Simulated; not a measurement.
# NaI (model cell, started as zinc blende): phonons and vibrational spectra, part 2 of 2

How does NaI (model cell, started as zinc blende) vibrate, and is this structure a minimum?

DFT PBEsol, scalar-relativistic, plane waves, PAW.

So far. Step 3 (Relaxing to small forces for the phonons): The forces vanish by symmetry and the pressure is 0.008 GPa, within the tolerances set. The cell now holds 43.96 Å³/atom. The relaxed cell has a = 7.059 Å (conventional setting).

The structure was built from a prototype and need not be the compound's stable phase.

## 4. Response at finite wavevector

Stability and thermal properties need the whole zone. Linear response on a 2×2×2 q mesh gives force constants as far as a supercell of that size would.

input.yaml

```yaml
crystal:
  lattice:
    - [0.0, 3.529273621, 3.529273621]
    - [3.529273621, 0.0, 3.529273621]
    - [3.529273621, 3.529273621, 0.0]
  atoms:
    - { symbol: Na, position: [0.0, 0.0, 0.0] }
    - { symbol: I, position: [0.25, 0.25, 0.25] }
kpoints:
  mp_grid: { grid: [6, 6, 6] }
hamiltonian:
  xc: pbesol
scf:
  occupations: { method: fixed }
output:
  eigenvalues: true
phonons:
  method: dfpt
  dielectric: true
  rigid_motions: translations
  raman: true
  qmesh: [2, 2, 2]
  temperatures: { t_max: 1000, t_step: 50 }
  qpath:
    path:
      - [[0.0, 0.0, 0.0], [-0.5, -0.5, 0.0], [-0.375, -0.375, 0.25]]
      - [[-0.375, 0.0, 0.375], [0.0, 0.0, 0.0], [0.0, 0.0, 0.5], [-0.5, -0.25, 0.25], [-0.5, -0.5, 0.0]]
    npoints: 10
```

Command:

```sh
> dft run input.yaml --threads 4 --pin off --max-ram 7168MiB --backend cpu --events-out ev --progress --plain --runs-dir out
```

Numbers of over 12 decimals in the logs are rounded to 6 here.

What it wrote:

```text
Warning: phonons: the dynamical matrix that this run interpolates holds no multipole term above the dipole-dipole one, and a site of this crystal is no centre of inversion, so its interpolated transverse optical and acoustic branches and sound speeds can stay off near Gamma, and the density of states and the thermodynamics with them. What a run solves at a wave vector of phonons.qpoints, Gamma apart, where the deck admits one, is free of this, and under fd what a larger phonons.supercell samples
[...]
Crystal: 2 atoms, lattice volume = 87.920 Å³
Basis set: ecut = 420 eV, 1759 PW (Γ), exchange–correlation on 72×72×72 points (8 copies of the dense FFT grid, shifted against one another)
Bands: 17, of which v1, the nominal top of the filled ones, is band 13 counted from 1 (12 counted from 0)
Symmetry: 24 space group operations
k-points: 46 of 216 (irreducible under 4 space group operations, time reversal used)
[...]
SCF iter   1: F=—  HF=-8910.508843 eV  |F-HF|=—  |Δ(HF+E_count)|=         —  Δρ=1.61e-3  dr2=1.07e-3  ethr=1.77e-3  ⟨swp⟩=5.1  Hψ=3465  notcnv=0  defer=88
[...]
SCF iter   7: F=-8910.507230 eV  HF=-8910.507230 eV  |F-HF|=1.27e-11  |Δ(HF+E_count)|=   4.28e-9  Δρ=1.40e-7  dr2=1.61e-11  ethr=1.00e-12  ⟨swp⟩=10.5  Hψ=5358  notcnv=0
SCF 1 converged in 7 iterations: F = -8910.507230 eV  dr2 = 1.61e-11
[...]
NSCF: frozen V_eff on 2 k-points
DFPT response loops at Γ: preconditioner auto → none (the input reference at scf.mixing.eps_inf says where Resta's filter doesn't serve); β = 0.50; Broyden in place of MSR1
── the response to a field inside a basis, on 8×8×8 k-points: an SCF that follows is theirs, and a resumed run solves both again ──
Bands: 14, of which v1, the nominal top of the filled ones, is band 13 counted from 1 (12 counted from 0)
k-points: 60 of 512 (irreducible under 6 space group operations, time reversal used)
[...]
Eigensolver: Dense (60 Hₖ)
SCF iter   1: F=—  HF=-8910.505755 eV  |F-HF|=—  |Δ(HF+E_count)|=         —  Δρ=5.47e-5  dr2=4.81e-7  ethr=1.00e-1
[...]
SCF iter   5: F=-8910.505756 eV  HF=-8910.505756 eV  |F-HF|=2.18e-11  |Δ(HF+E_count)|=  8.80e-10  Δρ=1.16e-7  dr2=6.84e-12  ethr=1.00e-12
SCF 1 converged in 5 iterations: F = -8910.505756 eV  dr2 = 6.84e-12
[...]
SCF converged after 7 iterations
Free energy (F): -8910.507230 eV
[...]
Internal energy: -8910.507230 eV  (E = F + TS)
E sigma→0 (E₀):  -8910.507230 eV
Fermi energy:    0.584936 eV
[...]
--- Band table (eV; the first three rows and the last of 46) ---
  k-point 0: bands = [... 9 lower, -9.8990, 0.5849, 0.5849, 0.5849, 4.3315, 8.4780, 8.4780, 8.4780]
  k-point 1: bands = [... 9 lower, -9.8665, 0.1840, 0.5493, 0.5493, 4.9234, 8.1131, 8.6291, 8.6291]
  k-point 2: bands = [... 9 lower, -9.7997, -0.4247, 0.4809, 0.4809, 5.7619, 7.9972, 8.4205, 8.4205]
  k-point 45: bands = [... 9 lower, -9.7327, -0.4108, -0.0760, 0.2552, 6.7836, 7.2383, 8.2177, 9.0373]
--- Phonons (Γ-DFPT): 2 representative perturbations + reference, on 46 of 216 k-points (Σ response iterations 6) ---
  k mesh reduced under 4 symmetry operations, with k and −k counted as one. Each operation leaves every solved perturbation unchanged. A smaller set is not considered because the run solves the response to a homogeneous field
  ASR residual: 1.693e-4 → 0.000e0 eV/Å²; symmetrization residual: 4.248e-6 eV/Å²
  ASR residual per site (eV/Å²): 1.69e-4 1.49e-4
  Γ frequencies (cm⁻¹): 0.00 0.00 0.00 140.13 140.13 140.13
  ε∞ (high-frequency dielectric tensor):
        2.657968    -0.000000    -0.000000
       -0.000000     2.657968     0.000000
       -0.000000     0.000000     2.657968
  ε⁰ (static dielectric tensor: ions relaxed, cell fixed):
        4.224340    -0.000000    -0.000000
       -0.000000     4.224340    -0.000000
       -0.000000    -0.000000     4.224340
  ε⁰ − ε∞ (ionic part):
        1.566372    -0.000000    -0.000000
       -0.000000     1.566372    -0.000000
       -0.000000    -0.000000     1.566372
  softest optical mode at Γ: 140.13 cm⁻¹; the repairs (sum rule, projections) moved no ω² at Γ by more than (1.52 cm⁻¹)²
  Born effective charges Z* (e; rows j = field, columns β = displacement):
    site 0:
         1.03423   -0.00000    0.00000
        -0.00000    1.03423    0.00000
        -0.00000    0.00000    1.03423
    site 1:
        -1.03423    0.00000   -0.00000
         0.00000   -1.03423   -0.00000
         0.00000   -0.00000   -1.03423
  Z* charge neutrality: 2.484e-4 e pre-enforcement
  solved inside a basis spanned on kpoints, on 8×8×8 k-points: ε∞ is read to err by 5.3e-3, Z* by 1.8e-2 e (field_mesh: kpoints solves on kpoints); Z* is corrected for what the basis lacks
  Raman tensors (in the event stream and the table raman_tensors.tsv): an entry may err by 2.9e-3 Å², one of the second-order susceptibility by 3.3e-2 pm/V (basis, points and sum rule); their sum over the sites missed zero by 3.742e-5 Å² ahead of its enforcement
  optical modes at Γ without the LO–TO term, one row a degenerate level:
      ω (cm⁻¹)  modes    IR ((D/Å)²/amu)  static Raman (Å⁴/amu)  depolarisation
        140.13      3             3.8035                 0.1089           0.750
  optical modes at Γ + LO–TO along q̂ = [1.0000, 0.0000, 0.0000]:
      ω (cm⁻¹)  modes    IR ((D/Å)²/amu)  static Raman (Å⁴/amu)  depolarisation
        140.13      2             2.5357                 0.0726           0.750
        176.66      1             1.2678                 0.1875           0.750
  optical modes at Γ + LO–TO along q̂ = [0.0000, 1.0000, 0.0000]:
      ω (cm⁻¹)  modes    IR ((D/Å)²/amu)  static Raman (Å⁴/amu)  depolarisation
        140.13      2             2.5357                 0.0726           0.750
        176.66      1             1.2678                 0.1875           0.750
  optical modes at Γ + LO–TO along q̂ = [0.0000, 0.0000, 1.0000]:
      ω (cm⁻¹)  modes    IR ((D/Å)²/amu)  static Raman (Å⁴/amu)  depolarisation
        140.13      2             2.5357                 0.0726           0.750
        176.66      1             1.2678                 0.1875           0.750
--- Phonons (arbitrary-q DFPT): 3 irreducible q on the 2×2×2 mesh ---
  q = [0.0000, 0.0000, 0.0000] (star 1, of the zone-centre solve; hermiticity 6.04e-6, symmetrization 4.76e-12): -0.00 0.00 0.00 140.13 140.13 140.13
  q = [0.0000, 0.0000, -0.5000] (star 4, 2 solved perturbations on 68 of 216 k-point pairs; hermiticity 1.40e-6, symmetrization 3.31e-11): 14.95 14.95 67.13 140.04 140.04 160.00
  q = [0.0000, -0.5000, -0.5000] (star 3, 4 solved perturbations in 152 linear systems a pass and spin channel, the states on 46 of 216 k-point pairs; hermiticity 3.23e-6, symmetrization 1.24e-12): 25.94 25.94 68.36 139.21 139.21 163.85
  sum rule: each row above includes the acoustic sum rule's correction from the zone centre's row sums; it moved no ω² by more than (1.42 cm⁻¹)²
  mesh force constants: q→R imaginary residual 1.75e-17; ASR residual 1.693e-4 → 0.000e0 eV/Å²; symmetrization residual 8.882e-16 eV/Å²
  interpolated dispersion: 63 rows × 6 modes
  density of states and harmonic sums: on the 16×16×16 q-mesh, interpolated from the force constants of a 2×2×2 supercell (with the dipole–dipole term)
  largest difference from the sums on the solved wave vectors: F 7.99e-2 eV, S 1.12e-4 and C_V 3.22e-5 eV/K
  zero-point energy: 0.034151 eV/cell   skipped modes (ω ≤ 0): 3   left out of the sums: 1.22e-4 of the cell's modes: C_V's classical limit lies that fraction below 3 k_B per atom; for a crystal, a wire or a layer, F and S can be off by more, and a phonons.interpolated_qmesh denser along its periods is the remedy for the sampling
```

Wall time 2.4 min (4 threads of Intel Xeon 6975P-C (Granite Rapids), shared host); peak memory 0.99 GiB.

In the SCF lines HF is the Harris–Foulkes energy and dr2 the Hartree energy of the density residual, in eV; the loop may stop once dr2 is under the threshold and the program's other checks hold. Hψ counts applications of the Hamiltonian.

Numbers from this step:

- sum-rule residual before enforcement: 1.69e-4 eV/Å²
- miss of the charge sum rule: 2.48e-4 e
- estimated error of the dielectric tensor: 0.005253
- estimated error of the Born charges: 0.01769 e
- lowest frequency on the path: 0 cm⁻¹
- point group: -43m
- highest frequency on the path or at a solved wavevector: 176.7 cm⁻¹
- mean frequency: 91.8 cm⁻¹
- Debye temperature (second moment): 201 K
- logarithmic mean frequency: 67.9 cm⁻¹
- highest optical mode at the zone centre (no LO-TO term): 140.1 cm⁻¹
- lowest optical zone-centre mode: 140.1 cm⁻¹
- mean high-frequency dielectric constant: 2.658
- largest Born charge (third of the trace): 1.034 e
- mean static dielectric constant: 4.224
- top of the zone-centre spectrum with the field: 176.7 cm⁻¹

Optical modes at the zone centre, without and with the macroscopic field of the longitudinal modes; each column is sorted by frequency, so a row need not hold one and the same mode. Modes with and without the field, by row:

```csv
rank among optical modes,no field (cm⁻¹),"q along (1, 0, 0) (cm⁻¹)"
1,140.1,140.1
2,140.1,140.1
3,140.1,176.7
```

Born charge (rows field, columns displacement) (e), principal values of the symmetric part by kind of site:

```csv
atom,atoms with these values,low,middle,high,mean
Na1,1,1.03,1.03,1.03,1.03
I2,1,-1.03,-1.03,-1.03,-1.03
```

In full for I2:

```
-1.03  0.00  0.00
 0.00 -1.03  0.00
 0.00  0.00 -1.03
```

High-frequency dielectric tensor:

```
2.66 0.00 0.00
0.00 2.66 0.00
0.00 0.00 2.66
```

Static dielectric tensor (ions relaxed, fixed cell):

```
4.22 0.00 0.00
0.00 4.22 0.00
0.00 0.00 4.22
```

Transverse modes. Lines of the infrared spectrum (strongest = 100):

```csv
position (cm⁻¹),label,relative intensity
140,T2,100
```

Activity x (w_L - w)^4 (n + 1)/w, 532 nm, 300 K; modes without the macroscopic field alone. Lines of the Raman spectrum (strongest = 100):

```csv
position (cm⁻¹),label,relative intensity
140,T2,100
```

Static second-order susceptibility (pm/V), twice the coefficient d of second-harmonic generation. Second order susceptibility, by row:

```csv
field along,xx,yy,zz,yz,xz,xy
x,0,0,0,2.08,0,0
y,0,0,0,0,2.08,0
z,0,0,0,0,0,2.08
```

Frequencies (cm⁻¹) solved at each irreducible wavevector; negative means imaginary. Frequencies by wavevector, by row:

```csv
q in reciprocal lattice units,star,mode 1,mode 2,mode 3,mode 4,mode 5,mode 6
0 0 0,1,0,0,0,140.1,140.1,140.1
0 0 -0.5,4,14.9,14.9,67.1,140,140,160
0 -0.5 -0.5,3,25.9,25.9,68.4,139.2,139.2,163.8
```

Interpolated from a 2×2×2 q mesh, with the LO-TO term (at Γ the limit along the path; where Γ stands inside the path, tables give the limit on arrival). Phonon branches along the path, in cm⁻¹:

```csv
point,branch 1,branch 2,branch 3,branch 4,branch 5,branch 6
Γ,0,0,0,140,140,177
halfway,16,16,48,139,139,170
X,26,26,68,139,139,164
halfway,25,32,67,139,140,162
U,23,42,64,140,144,156
jump to K,23,42,64,140,144,156
halfway,13,31,47,141,141,165
Γ,0,0,0,140,140,177
halfway,10,10,47,140,140,169
L,15,15,67,140,140,160
halfway,22,37,64,140,144,155
W,35,38,64,140,146,153
halfway,31,32,66,140,142,160
X,26,26,68,139,139,164
```

The phonon branches as a text plot (rows in cm⁻¹):

```
    173 |*******                  **********
    166 |       *******         **          ***                **
    158 |              ****  ***               ********     ***
    151 |                  **                          *****
    144 |**            ****************************************
    136 |  ****************       ***                       *****
    129 |
    121 |
    114 |
    107 |
     99 |
     92 |
     85 |
     77 |
     70 |           ****                        ****          ***
     63 |        ***    *****                 **    **********
     55 |       *            ***             *
     48 |      *           **   *           *
     40 |    **          **  **  *         *          ******
     33 |   *          **      ** **      *          *   ******
     26 |         *********      *                  *  **     ***
     18 |  *   ***         *****  ***    *      *******
     11 | * ***                 ******  *  *****
      4 |***                        *******
         Γ           X  U|K            Γ         L        W     X
```

Tetrahedra on a 16×16×16 mesh, mean over bins of 2 cm-1. Interpolated from a 2×2×2 q mesh. The phonon density of states by wavenumber; read off at these points:

```csv
wavenumber (cm⁻¹),phonon density of states (1/cm⁻¹/cell)
1.0,2.6e-4
7.0,0.00971
13.0,0.0411
19.0,0.0819
25.0,0.0849
31.0,0.0508
37.0,0.0509
43.0,0.0286
49.0,0.0126
55.0,0.0227
61.0,0.0643
63.0,0.143
67.0,0.0206
73.0,0
79.0,0
85.0,0
93.0,0
99.0,0
105.0,0
111.0,0
117.0,0
123.0,0
129.0,0
135.0,0
141.0,0.385
147.0,0.00774
153.0,0.0322
159.0,0.0759
165.0,0.0391
171.0,0.0171
177.0,1.9e-4
```

The partial phonon density of states has structure finer than the step of the table below, so its rows give means over 10 cm⁻¹, whole bins alone (the curve runs from -10 to 191 cm⁻¹). Peaks (cm⁻¹: height): I 20.4: 0.0705, 63.4: 0.0896, 140.6: 0.0460; Na 140.6: 0.267, 158.3: 0.0670.

Phonopy on the run's constants, 13x13x13 mesh, Gaussian sigma 2.0 cm-1. Interpolated from a 2×2×2 q mesh. The partial phonon density of states by wavenumber; means over each step; values in 1/cm⁻¹/cell:

```csv
wavenumber (cm⁻¹),I,Na
0,0.00135,2.4e-4
10,0.0234,0.00424
20,0.0666,0.0119
30,0.0503,0.00812
40,0.0380,0.00490
50,0.0148,0.00141
60,0.0565,0.00189
70,0.0161,2.3e-4
80,5.0e-7,0
90,0,0
100,0,0
110,0,0
120,0,0
130,2.3e-4,0.00127
140,0.0252,0.154
150,0.00246,0.0322
160,0.00281,0.0581
170,0.00191,0.0198
180,1.9e-4,0.00121
```

Second derivatives of the energy by pair, one row for each kind of neighbour of each atom listed. Each entry sums the pair over the periodic images of the supercell that the q mesh stands for, and in a polar crystal it holds the long-range dipole part too. Force constants by pair, by row:

```csv
atom,neighbour,distance (Å),third of the trace (eV/Å²),along the pair's line (eV/Å²)
Na1,itself,0,1.631,–
Na1,I,3.056,-0.3623,-1.022
Na1,Na,4.991,-0.0349,-0.2295
Na1,I,5.853,0.011,0.0173
Na1,Na,7.059,-0.0165,-0.0165
I2,itself,0,1.747,–
I2,Na,3.056,-0.3623,-1.022
I2,I,4.991,-0.0548,-0.2252
I2,Na,5.853,0.011,0.0173
I2,I,7.059,-0.0128,-0.0128
```

Harmonic thermodynamic functions per atom, from the density of states. Interpolated from a 2×2×2 q mesh. Thermodynamic functions, by row:

```csv
T (K),F_vib (meV/atom),S (J/mol-atom/K),C_V (J/mol-atom/K)
0,17.08,0,0
50,13.3,15.42,14.57
100,1.92,27.82,20.8
200,-35.76,43.44,23.74
300,-86.17,53.21,24.39
400,-145.1,60.27,24.63
500,-210.6,65.77,24.74
600,-281.1,70.29,24.8
700,-356,74.12,24.84
800,-434.6,77.44,24.86
900,-516.4,80.36,24.88
1000,-601.1,82.99,24.89
```

Harmonic mean-square displacement, third of the trace. Interpolated from a 2×2×2 q mesh. Mean square displacements, by row:

```csv
T (K),Na1 U_eq (Å²),I2 U_eq (Å²)
0,0.00808,0.00446
100,0.03743,0.03398
300,0.1079,0.1011
600,0.215,0.202
```

Symmetry leaves 3 wavevectors to solve. The lowest mode among them, the acoustic zeros apart, lies at q = (0, 0, -0.5) and is real, 14.9 cm⁻¹.

## 5. Summary of results

| Item | Value |
| --- | --- |
| space group after relaxation (within 0.01 Å) | F-43m |
| volume per atom | 44.0 Å³ |
| gap on the k-mesh | 3.75 eV |
| highest optical mode at the zone centre (no LO-TO term) | 140 cm⁻¹ |
| top of the zone-centre spectrum with the field | 177 cm⁻¹ |
| lowest optical zone-centre mode | 140 cm⁻¹ |
| mean high-frequency dielectric constant | 2.66 |
| mean static dielectric constant | 4.22 |
| largest Born charge (third of the trace) | 1.03 e |
| lowest mode on the q mesh (acoustic modes at Γ apart) | 14.9 cm⁻¹ |
| highest frequency on the path or at a solved wavevector | 177 cm⁻¹ |
| zero-point energy per atom | 17.1 meV |
| heat capacity at 300 K | 24.4 J/(mol atoms K) |
| vibrational entropy at 300 K | 53.2 J/(mol atoms K) |
| Debye temperature (second moment) | 201 K |
| imaginary modes on the 2×2×2 q mesh | none |

The structure is a minimum as far as tested: no mode is imaginary at the 3 irreducible wavevectors of the 2×2×2 mesh, and the softest away from the acoustic zeros lies at 15 cm⁻¹. Without the field, the optical modes at Γ form one degenerate level at 140 cm⁻¹. With the macroscopic field of the longitudinal modes the top of the zone-centre spectrum lies at 177 cm⁻¹, against 140 cm⁻¹ without it. Lattice motion raises the mean dielectric constant from 2.658 to 4.224. The strongest infrared line is at 140 cm⁻¹. Averaged over orientations, the strongest Raman line at 532 nm and 300 K is at 140 cm⁻¹, among the modes without the field; their longitudinal partners can be Raman active too. On the path and the mesh, the widest gap between branches runs from 68 to 139 cm⁻¹. The program warns that the interpolation holds no quadrupole term, so branches close to Γ can be off in this crystal. Spin-orbit coupling is left out, which can matter for the heavy elements here. The starting cell was built on a prototype and not taken from a measurement, so the phase need not exist. These are harmonic frequencies at zero temperature: anharmonic shifts, linewidths and thermal expansion are left out.

[Logs are printed without paths, hosts, clocks, repeated set-up lines and the standing remarks that a program may print on its own settings, such as how far it seeks lower states.]

[Hosts, paths, dates, database ids (printed as entryN), source tags and the programs' standing remarks are cut or masked in the printed files.]
